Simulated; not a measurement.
Computed results, one entry a study.

λ, α²F and ρ(T) of SrInNi in the AlB2 type. The structure is hexagonal, space group P-6m2 (No. 187). The conventional cell has a = 4.481 Å, b = 4.481 Å, c = 4.567 Å, α = 90.00°, β = 90.00°, γ = 120.00°. Sr has 6 In at 3.45 Å and 6 Ni at 3.45 Å nearest. In has 3 Ni at 2.59 Å and 6 Sr at 3.45 Å nearest. Nearest to Ni lie 3 In at 2.59 Å and 6 Sr at 3.45 Å. Farther neighbours are not listed. The calculation used DFT PBE, scalar-relativistic, plane waves, PAW; PAW set soft_1, with cutoff 420 eV, 6×6×6 k-mesh, Methfessel-Paxton occupations, smearing width 0.2 eV, 12×12×12 scattering mesh, 3×3×2 q-mesh, PAW set soft 1 in one of its runs. The run is PBE, q 3×3×2, k 6×6×6, scattering 12×12×12 (scattering mesh 12×12×12), the coupling constant λ is 0.509 and the log mean phonon energy ħω_log is 6.19 meV. The states at the Fermi level are 1.19 states/eV/spin/cell. The Drude plasma energy is 5.15, 5.15, 3.79 eV (xx, yy, zz), the change between its two finest scattering meshes is λ 6 %, resistivity at 300 K 13 % and the time of that run is 20 min. It took 8 runs, 35 min in all on 4 threads of AMD EPYC 7571, shared host (the runs of this entry). On the last rung that gave a resistivity at the base settings (q 3×3×2, k 6×6×6, scattering 12×12×12), SrInNi in the AlB2 type has λ = 0.51 and a phonon-limited resistivity of 30.2 μΩ cm at 300 K. The structure was built from a prototype and need not be the compound's stable phase. In doubt: the program doubts the meshes or the phonons of the coupling sums (in some of the runs), which bears on λ, Tc and transport values. This run has no spin polarisation, although Ni can carry a moment. The program's warnings: vibrations at or below zero. The resistivity is not converged: the component that moves most changes by 13 % between the two finest meshes at 300 K. The structure is a hand-built model. At 800 K the mean free path from ρℓ/ρ falls to about 1.4 nm in the direction where it is shortest, a few atomic spacings, where real metals begin to saturate below the Boltzmann values. In the run quoted no mode is imaginary at the wavevectors of the 3×3×2 mesh; wavevectors off that mesh are interpolated. In the plain interpolation 0.070 % of the modes are imaginary. Only scattering by harmonic phonons counts; impurities, grain boundaries and thermal expansion are left out. The structure was built by hand as an ordered model, and its stability against other phases was not tested.

[Hosts, paths, dates, database ids (printed as entryN), source tags and the programs' standing remarks are cut or masked in the printed files.]
